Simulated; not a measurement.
# B on Au(100): change of the work function, part 2 of 5

Wanted: Δφ(θ) for B/Au(100), starting from the top site.

Plane-wave DFT, PBE, built-in PAW (the session's first sound run).

So far, work function, upper face (eV): step 2 (the clean slab) 5.09.

### 3. The covered slab, k-mesh 5×5×1, coverage 0.25 ML

System of this step: BAu16 (B/Au(100)). The cell holds 17 atoms: 16 Au and 1 B. Its edges and angles: a = 5.770 Å, b = 5.770 Å, c = 26.513 Å, α = 90.0°, β = 90.0°, γ = 90.0°. Vacuum lies along c.

The clean slab as it ended is repeated in the plane and the adsorbate is set on one face; the cell's size fixes the coverage, and the k-mesh shrinks with it to keep the sampling density about even. Adsorbate and upper layers relax, since the dipole depends on the height.

Input file input.yaml:

```yaml
crystal:
  lattice:
    - [5.7699913344, 0.0, 0.0]
    - [0.0, 5.7699913344, 0.0]
    - [0.0, 0.0, 26.5126724124]
  atoms:
    - { symbol: Au, position: [0.25, 0.25, 0.3394603101] }
    - { symbol: Au, position: [0.0, 0.0, 0.4164046471] }
    - { symbol: Au, position: [0.25, 0.25, 0.4974589754] }
    - { symbol: Au, position: [0.0, 0.0, 0.5775605029] }
    - { symbol: Au, position: [0.25, 0.75, 0.3394603101] }
    - { symbol: Au, position: [0.0, 0.5, 0.4164046471] }
    - { symbol: Au, position: [0.25, 0.75, 0.4974589754] }
    - { symbol: Au, position: [0.0, 0.5, 0.5775605029] }
    - { symbol: Au, position: [0.75, 0.25, 0.3394603101] }
    - { symbol: Au, position: [0.5, 0.0, 0.4164046471] }
    - { symbol: Au, position: [0.75, 0.25, 0.4974589754] }
    - { symbol: Au, position: [0.5, 0.0, 0.5775605029] }
    - { symbol: Au, position: [0.75, 0.75, 0.3394603101] }
    - { symbol: Au, position: [0.5, 0.5, 0.4164046471] }
    - { symbol: Au, position: [0.75, 0.75, 0.4974589754] }
    - { symbol: Au, position: [0.5, 0.5, 0.5775605029] }
    - { symbol: B, position: [0.0, 0.0, 0.6605396899] }
kpoints:
  mp_grid: { grid: [5, 5, 1] }
hamiltonian:
  xc: pbe
scf:
  occupations: { method: fermi_dirac, width: 0.1 }
  convergence: { dr2_threshold: 1.0e-08 }
efield:
  axis: 3
  dipole_correction: true
  ramp_position: 0.97
  ramp_width: 0.06
relax:
  f_tol: 0.02
  max_steps: 60
  constraints: [{ sites: [0, 1, 4, 5, 8, 9, 12, 13] }]
output:
  bader: true
  dos: { projected: true, e_range: [-8, 4] }
  write_potential: true
  write_density: true
  volumetric_format: npy
  elf: true
```

Started as:

```console
> dft run input.yaml --threads 4 --pin off --max-ram 12288MiB --backend cpu --events-out ev --progress --plain --runs-dir out
```

Numbers of over 12 decimals in the logs are rounded to 6 here.

What it wrote:

```text
[...]
Crystal: 17 atoms, lattice volume = 882.681 Å³
Basis set: ecut = 420 eV, 17349 PW (Γ), exchange–correlation on 80×80×360 points (8 copies of the dense FFT grid, shifted against one another)
Bands: 185, of which v1, the nominal top of the filled ones, is band 154 counted from 1 (153 counted from 0)
Symmetry: 8 space group operations
[...]
k-points: 6 of 25
[...]
SCF iter   1: F=—  HF=-210537.913623 eV  |F-HF|=—  |Δ(HF+E_count)|=         —  Δρ=3.36e-3  dr2=9.09e-1  ethr=1.77e-3  p=-0.149 e·Å  D=-3.06e-2 V/Å  ΔV_dip=0.81 eV  dr2_dipole=3.68e-1  V_vac-E_F(+/−)=5.43/4.62 eV  ⟨swp⟩=8.2  Hψ=4727  notcnv=0  defer=46
[...]
SCF iter  10: F=-210537.865649 eV  HF=-210537.865649 eV  |F-HF|=9.60e-9  |Δ(HF+E_count)|=   1.91e-8  Δρ=3.69e-7  dr2=1.62e-9  ethr=3.26e-12  p=0.002 e·Å  D=4.49e-4 V/Å  ΔV_dip=-0.01 eV  dr2_dipole=3.39e-11  V_vac-E_F(+/−)=5.06/5.07 eV  ⟨swp⟩=24.5  Hψ=9187  notcnv=0
SCF 1 converged in 10 iterations: F = -210537.865649 eV  dr2 = 1.62e-9
[...]
relax step   1: F+E_penalty+E_count = -210537.86564905 eV  Δ(F+E_penalty+E_count) = +0.000e0 eV  max|allowed force component| = 2.066e0 eV/Å  Δτ_max = 0.0000 Å  (10 SCF iters, accepted)
[...]
SCF iter  10: F=-210538.170728 eV  HF=-210538.170728 eV  |F-HF|=1.23e-8  |Δ(HF+E_count)|=   2.23e-8  Δρ=5.87e-7  dr2=4.30e-9  ethr=3.26e-12  p=-0.023 e·Å  D=-4.75e-3 V/Å  ΔV_dip=0.13 eV  dr2_dipole=3.10e-12  V_vac-E_F(+/−)=5.19/5.07 eV  ⟨swp⟩=18.0  Hψ=8171  notcnv=0
SCF 2 converged in 10 iterations: F = -210538.170728 eV  dr2 = 4.30e-9
relax step   2: F+E_penalty+E_count = -210538.17072793 eV  Δ(F+E_penalty+E_count) = -3.051e-1 eV  max|allowed force component| = 5.798e-1 eV/Å  Δτ_max = 0.1241 Å  (10 SCF iters, accepted)
SCF iter   1: F=—  HF=-210538.193190 eV  |F-HF|=—  |Δ(HF+E_count)|=         —  Δρ=2.07e-3  dr2=7.87e-2  ethr=6.78e-4  p=-0.023 e·Å  D=-4.75e-3 V/Å  ΔV_dip=0.13 eV  dr2_dipole=2.41e-3  V_vac-E_F(+/−)=5.19/5.06 eV  ⟨swp⟩=3.0  Hψ=2016  notcnv=0  defer=96
[...]
SCF iter   9: F=-210538.182333 eV  HF=-210538.182333 eV  |F-HF|=8.35e-9  |Δ(HF+E_count)|=   4.63e-8  Δρ=5.53e-7  dr2=5.22e-9  ethr=3.26e-12  p=-0.024 e·Å  D=-4.93e-3 V/Å  ΔV_dip=0.13 eV  dr2_dipole=4.17e-10  V_vac-E_F(+/−)=5.19/5.06 eV  ⟨swp⟩=17.5  Hψ=8380  notcnv=0
SCF 3 converged in 9 iterations: F = -210538.182333 eV  dr2 = 5.22e-9
relax step   3: F+E_penalty+E_count = -210538.18233289 eV  Δ(F+E_penalty+E_count) = -1.160e-2 eV  max|allowed force component| = 3.967e-1 eV/Å  Δτ_max = 0.0676 Å  (9 SCF iters, accepted)
[...]
relax step   4: F+E_penalty+E_count = -210538.19079765 eV  Δ(F+E_penalty+E_count) = -8.465e-3 eV  max|allowed force component| = 3.150e-2 eV/Å  Δτ_max = 0.0363 Å  (8 SCF iters, accepted)
SCF iter   1: F=—  HF=-210538.191935 eV  |F-HF|=—  |Δ(HF+E_count)|=         —  Δρ=3.35e-4  dr2=8.28e-4  ethr=3.82e-6  p=-0.023 e·Å  D=-4.78e-3 V/Å  ΔV_dip=0.13 eV  dr2_dipole=6.56e-5  V_vac-E_F(+/−)=5.19/5.06 eV  ⟨swp⟩=2.3  Hψ=1989  notcnv=0  defer=89
[...]
SCF iter   7: F=-210538.191058 eV  HF=-210538.191058 eV  |F-HF|=9.63e-9  |Δ(HF+E_count)|=   2.02e-8  Δρ=3.64e-7  dr2=1.67e-9  ethr=3.26e-12  p=-0.023 e·Å  D=-4.77e-3 V/Å  ΔV_dip=0.13 eV  dr2_dipole=1.95e-10  V_vac-E_F(+/−)=5.19/5.06 eV  ⟨swp⟩=12.7  Hψ=7924  notcnv=0
SCF 5 converged in 7 iterations: F = -210538.191058 eV  dr2 = 1.67e-9
relax step   5: F+E_penalty+E_count = -210538.19105829 eV  Δ(F+E_penalty+E_count) = -2.606e-4 eV  max|allowed force component| = 3.854e-3 eV/Å  Δτ_max = 0.0087 Å  (7 SCF iters, accepted)
NSCF: frozen V_eff on 6 k-points
[...]
SCF converged after 7 iterations
Free energy (F): -210538.191058 eV
[...]
Internal energy: -210537.957479 eV  (E = F + TS)
E sigma→0 (E₀):  -210538.074269 eV
Entropy (-TS):   -0.233579 eV (-13.740 meV/atom)
Fermi energy:    2.965047 eV
Dipole field:    D = -0.004774 V/Å  (p = -0.023289 e·Å, saw-weighted, corrected)
Work function:   Φ+ = 5.1893 eV   Φ− = 5.0627 eV
[...]
--- Forces (eV/Å), atoms counted from 1 ---
  atom   1  Au    -0.02324632    -0.02324632    -0.35003695
  atom   2  Au     0.00000000     0.00000000     0.34069403
  atom   3  Au     0.00173595     0.00173595    -0.00294250
  atom   4  Au     0.00000000    -0.00000000     0.00385416
  atom   5  Au    -0.02324632     0.02324632    -0.35003695
  atom   6  Au     0.00000000     0.00000000     0.34219315
  atom   7  Au     0.00173595    -0.00173595    -0.00294250
  atom   8  Au    -0.00000000    -0.00000000    -0.00093425
  atom   9  Au     0.02324632    -0.02324632    -0.35003695
  atom  10  Au     0.00000000     0.00000000     0.34219315
  atom  11  Au    -0.00173595     0.00173595    -0.00294250
  atom  12  Au     0.00000000    -0.00000000    -0.00093425
  atom  13  Au     0.02324632     0.02324632    -0.35003695
  atom  14  Au     0.00000000     0.00000000     0.38457224
  atom  15  Au    -0.00173595    -0.00173595    -0.00294250
  atom  16  Au    -0.00000000    -0.00000000    -0.00100212
  atom  17  B      0.00000000     0.00000000     0.00127733
  max |Σ_I F_I| component: 4.36e-6 eV/Å
--- Band table (eV; the first three rows and the last of 6) ---
  k-point 0: bands = [... 150 lower, 2.6385, 2.6873, 2.7309, 2.8738, 2.8738, 3.1200, 3.1207, 3.8552, ... 27 higher]
  k-point 1: bands = [... 150 lower, 2.7924, 2.8695, 2.9686, 2.9927, 3.1457, 3.5275, 4.2303, 4.3303, ... 27 higher]
  k-point 2: bands = [... 150 lower, 2.0160, 3.3065, 3.3897, 3.4572, 3.7763, 3.8488, 4.1616, 4.1871, ... 27 higher]
  k-point 5: bands = [... 150 lower, 1.3868, 1.4866, 2.0244, 2.2194, 2.8418, 2.8747, 3.6235, 4.1307, ... 27 higher]
--- Relaxed structure (5 steps of the walk, 5 accepted, 0 SCFs on fresh bases) ---
  F+E_penalty+E_count = -210538.19105829 eV   max|allowed force component| = 3.854e-3 eV/Å
  atoms:
    - { symbol: Au, position: [0.25, 0.25, 0.339460] }
    - { symbol: Au, position: [0.0, 0.0, 0.416405] }
    - { symbol: Au, position: [0.248929, 0.248929, 0.497132] }
    - { symbol: Au, position: [3.846032389436e-18, 0, 0.581869] }
    - { symbol: Au, position: [0.25, 0.75, 0.339460] }
    - { symbol: Au, position: [0.0, 0.5, 0.416405] }
    - { symbol: Au, position: [0.248929, 0.751071, 0.497132] }
    - { symbol: Au, position: [-1.0786843319949479e-19, 0.5, 0.577440] }
    - { symbol: Au, position: [0.75, 0.25, 0.339460] }
    - { symbol: Au, position: [0.5, 0.0, 0.416405] }
    - { symbol: Au, position: [0.751071, 0.248929, 0.497132] }
    - { symbol: Au, position: [0.5, 0, 0.577440] }
    - { symbol: Au, position: [0.75, 0.75, 0.339460] }
    - { symbol: Au, position: [0.5, 0.5, 0.416405] }
    - { symbol: Au, position: [0.751071, 0.751071, 0.497132] }
    - { symbol: Au, position: [0.5, 0.5, 0.576347] }
    - { symbol: B, position: [-5.005027428936569e-18, 0.0, 0.654933] }
--- Bader charges: 17 sites ---
  site symbol  charge [e]  shift [e]
     0     Au     -0.0364     0.0000
     1     Au      0.0439     0.0000
     2     Au      0.0063     0.0000
     3     Au     -0.4416     0.0001
     4     Au     -0.0364     0.0000
     5     Au      0.0396     0.0000
     6     Au      0.0063     0.0000
     7     Au     -0.0415     0.0000
     8     Au     -0.0364     0.0000
     9     Au      0.0396     0.0000
    10     Au      0.0063     0.0000
    11     Au     -0.0415     0.0000
    12     Au     -0.0364     0.0000
    13     Au      0.0387     0.0000
    14     Au      0.0063     0.0000
    15     Au     -0.0409     0.0000
    16      B      0.5243     0.0001
  estimated error of the sums over rays = 4.1e-4 e
```

Elapsed: 3.2 min, on 4 threads of Arm Neoverse V1, shared host; peak memory 3.5 GiB.

Step by step:

```tsv
step	energy less that of the first step (eV)	largest force component (eV/Å)
1	0.0000	2.0657
2	-0.3051	0.5798
3	-0.3167	0.3967
4	-0.3251	0.0315
5	-0.3254	0.0039
```

Forces are held to the 8 operations that the run works with; a distortion that breaks them can't arise in this run.

The atoms that moved most (Å):

```tsv
atom	dx	dy	dz	length
B17	0.000	0.000	-0.149	0.149
Au4	0.000	0.000	0.114	0.114
Au16	0.000	0.000	-0.032	0.032
Au15	0.006	0.006	-0.009	0.012
Au3	-0.006	-0.006	-0.009	0.012
Au7	-0.006	0.006	-0.009	0.012
Au11	0.006	-0.006	-0.009	0.012
```

Final coordinates:

```xyz
17
Lattice="5.7700 0.0000 0.0000 0.0000 5.7700 0.0000 0.0000 0.0000 26.5127" Properties=species:S:1:pos:R:3
Au    1.4425    1.4425    9.0000
Au    0.0000    0.0000   11.0400
Au    1.4363    1.4363   13.1803
Au    0.0000    0.0000   15.4269
Au    1.4425    4.3275    9.0000
Au    0.0000    2.8850   11.0400
Au    1.4363    4.3337   13.1803
Au    0.0000    2.8850   15.3095
Au    4.3275    1.4425    9.0000
Au    2.8850    0.0000   11.0400
Au    4.3337    1.4363   13.1803
Au    2.8850    0.0000   15.3095
Au    4.3275    4.3275    9.0000
Au    2.8850    2.8850   11.0400
Au    4.3337    4.3337   13.1803
Au    2.8850    2.8850   15.2805
B     0.0000    0.0000   17.3640
```

This step gave:

- energy at zero smearing: -210538.0743 eV
- work function, upper face: 5.189 eV
- work function, lower face: 5.063 eV
- dipole along the normal: -0.02329 e·Å
- step between the vacuum levels: 0.1266 eV

Running mean over 2.04 Å of the planar mean; the ramp of the sawtooth is left out. Table of electron's electrostatic potential energy less the Fermi level by z:

z (Å), electron's electrostatic potential energy less the Fermi level (eV) and a bar from the least value:
```
        4       5.06 ##############################
        5       5.06 ##############################
        6       5.02 ##############################
        7       4.40 ############################
        8      -1.99 ##############
        9      -7.99 #
       10      -8.55 
       11      -8.58 
       12      -7.79 ##
       13      -8.37 
       14      -7.73 ##
       15      -8.02 #
       16      -5.32 #######
       17       1.67 ######################
       18       3.58 ##########################
       19       4.95 #############################
       20       5.17 ##############################
       21       5.19 ##############################
       22       5.19 ##############################
       23       5.19 ##############################
```

The density of states has structure finer than the step of the table below, so its rows give means over 0.25 eV, whole bins alone (the curve runs from -8 to 1.98 eV). Peaks (eV: height): -4.660: 75.8, -4.240: 82.9, -4.090: 68.6, -4.000: 106, -3.910: 68.1, -2.950: 67.1, -2.710: 59.8.

Table of density of states by energy, zero at the Fermi level; means over each step:

energy (eV), density of states (states/eV a cell) and a bar:
```
    -7.75          2 #
    -7.50          1 
    -7.25          5 ##
    -7.00          2 #
    -6.75         13 #######
    -6.50         10 #####
    -6.25         22 ############
    -6.00         33 ##################
    -5.75         30 ################
    -5.50         27 ##############
    -5.25         28 ###############
    -5.00         28 ###############
    -4.75         37 ###################
    -4.50         29 ###############
    -4.25         45 ########################
    -4.00         56 ##############################
    -3.75         29 ###############
    -3.50         33 #################
    -3.25         38 ####################
    -3.00         37 ####################
    -2.75         41 ######################
    -2.50         43 #######################
    -2.25         40 #####################
    -2.00         42 ######################
    -1.75         18 #########
    -1.50         10 #####
    -1.25          5 ##
    -1.00          4 ##
    -0.75          6 ###
    -0.50          4 ##
    -0.25          5 ##
     0.00          9 #####
     0.25          7 ###
     0.50          5 ##
     0.75          5 ##
     1.00          3 #
     1.25          9 #####
     1.50          5 ##
     1.75          6 ###
```

Projected DOS per atom over height of the atomic layer and energy from the Fermi level. Layers: Au4 Au4 Au4 Au4 B from below.

Values in states/eV, 22 rows by 5 columns, each cell a mean:
```
0.13 0.18 0.19 0.22 1.88
0.22 0.25 0.21 0.25 1.68
0.16 0.15 0.13 0.15 0.60
0.27 0.28 0.20 0.20 0.76
0.31 0.32 0.38 0.31 1.03
0.25 0.20 0.20 0.21 0.65
0.27 0.21 0.20 0.22 0.50
0.61 0.45 0.43 0.45 0.45
1.96 2.01 1.87 1.33 0.43
3.24 2.42 2.06 2.57 0.60
3.13 1.75 2.08 2.92 0.41
2.64 1.55 2.00 2.46 0.26
2.58 1.38 1.61 2.22 0.26
2.46 2.72 2.74 2.30 0.44
1.74 2.02 2.43 1.75 0.33
1.41 1.61 1.74 1.82 0.17
1.19 1.99 1.74 1.93 0.23
1.34 2.61 2.10 1.62 0.15
0.50 1.38 1.23 0.70 0.08
0.23 0.57 0.54 0.28 0.05
0.14 0.30 0.28 0.18 0.13
0.07 0.21 0.11 0.16 0.46
```
Columns: height of the atomic layer (Å) from 9 to 17.4; rows upwards: energy from the Fermi level (eV) from -7.96 to 1.95.

Electrostatic potential energy in the ca plane at fractional y = 0.000, with atoms of Au and B within 0.2 Å of it. With pseudopotentials it is smooth inside the atoms' cores, unlike the true potential.

Ten even steps from '0' (-47 eV) to '9' (8 eV), each cell a mean:
```
99998400027999998400016400489999999999999999
99998731268999998731258766899999999999999999
99999887789999999887789988999999999999999999
99999998999999999998999999999999999999999999
99999877789999999877789999999999999999999999
99998631258999998621369999999999999999999999
99998400027999997200038999999999999999999999
99998300017999997200038999999999999999999999
99998510048999998410158999999999999999999999
99999864579999999754689999999999999999999999
99999988899999999988899999999999999999999999
99999988899999999988899999999999999999999999
99999864579999999864578888899999999999999999
99998510048999998510037632699999999999999999
99998300017999998300005300389999999999999999
```
Columns run along c (16.0 Å, from fractional 0.32 to 0.92 of the cell; values clipped at the 3rd and 97th percentile), rows up along a (5.8 Å). Atoms in or near the plane, at fractional coordinates: Au at (0.42, 0.00), Au at (0.58, 0.00), Au at (0.42, 0.50), Au at (0.58, 0.50), B at (0.65, 0.00).

ELF in the ca plane at fractional y = 0.000, with atoms of Au and B within 0.2 Å of it. It is the smooth field of the valence electrons, not physical close to the nuclei.

Ten even steps from '0' (0.00) to '9' (0.99), each cell a mean:
```
11112456643111111356645734999998631000000000
11112345432111111245434667999998520000000000
22211223221112211223323457899876310000000000
22211122211122211222222123566642100000000000
22211223221111111223221100111110000000000000
11112345432111112345432100000000000000000000
11112456643111113466543210000000000000000000
01112467653111113567653210000000000000000000
11112355542111112455542210000000000000000000
11111234322111112234322100000000000000000000
22211122221122211222221111234321000000000000
22211122221122211222222345788764200000000000
11111234322111111234334568999987420000000000
11112355542111111355544755999998631000000000
11112467653111111467645722999998631000000000
```
Columns run along c (16.0 Å, from fractional 0.32 to 0.92 of the cell), rows up along a (5.8 Å). Atoms in or near the plane, at fractional coordinates: Au at (0.42, 0.00), Au at (0.58, 0.00), Au at (0.42, 0.50), Au at (0.58, 0.50), B at (0.65, 0.00).

Valence density in the ca plane at fractional y = 0.000, with atoms of Au and B within 0.2 Å of it. It is the smooth field of the valence electrons, not physical close to the nuclei.

Values in units of 1e0 e/Å³, 8 rows by 16 columns, each cell a mean:
```
0.1 0.4 5.8 2.6 0.2 0.2 2.8 5.6 0.7 0.4 0.1 0.0 0.0 0.0 0.0 0.0
0.2 0.2 0.5 0.3 0.2 0.2 0.3 0.5 0.2 0.1 0.0 0.0 0.0 0.0 0.0 0.0
0.2 0.2 1.1 0.6 0.2 0.2 0.8 0.9 0.1 0.0 0.0 0.0 0.0 0.0 0.0 0.0
0.1 0.4 8.1 3.6 0.1 0.2 5.3 6.5 0.2 0.0 0.0 0.0 0.0 0.0 0.0 0.0
0.1 0.4 5.9 2.6 0.2 0.2 3.9 4.8 0.2 0.0 0.0 0.0 0.0 0.0 0.0 0.0
0.2 0.2 0.5 0.3 0.2 0.2 0.4 0.4 0.1 0.0 0.0 0.0 0.0 0.0 0.0 0.0
0.2 0.2 1.1 0.6 0.2 0.2 0.6 1.1 0.2 0.2 0.0 0.0 0.0 0.0 0.0 0.0
0.1 0.4 8.1 3.5 0.1 0.1 3.9 7.7 0.8 0.5 0.1 0.0 0.0 0.0 0.0 0.0
```
Columns run along c (16.0 Å, from fractional 0.32 to 0.92 of the cell), rows up along a (5.8 Å). Atoms in or near the plane, at fractional coordinates: Au at (0.42, 0.00), Au at (0.58, 0.00), Au at (0.42, 0.50), Au at (0.58, 0.50), B at (0.65, 0.00).

The relaxation took 5 steps and lowered the energy by 0.33 eV; the largest force on the free atoms ends at 0.0039 eV/Å.

By hand: a sheet of dipoles makes a step −p/(ε₀A) in the electron's potential. With e/ε₀ = 180.95 V·Å, p = -0.02329 e·Å and A = 33.29 Å², that is −180.95 × (-0.02329) / 33.29 = +0.127 eV, and the two vacuum levels of the run differ by +0.127 eV.

The covered face has 5.19 eV, +0.10 eV against the clean one; the bare back face has moved by +0.02 eV, a measure of how thin the slab is.

(Continued in part 3 of 5.)

[Logs are printed without paths, hosts, clocks, repeated set-up lines and the standing remarks that a program may print on its own settings, such as how far it seeks lower states.]

[Hosts, paths, dates, database ids (printed as entryN), source tags and the programs' standing remarks are cut or masked in the printed files.]

[Maps of the electrostatic potential energy from the program leave out the sawtooth potential of an applied field or a dipole correction, so their vacuum need not be flat; planar profiles and work functions include it.]

[The density of states shown here was stored with 400 of the rows of the run's finer table, so its peaks can read low, often by over a quarter, or be missed, and its means over a window can be off by a tenth or more.]
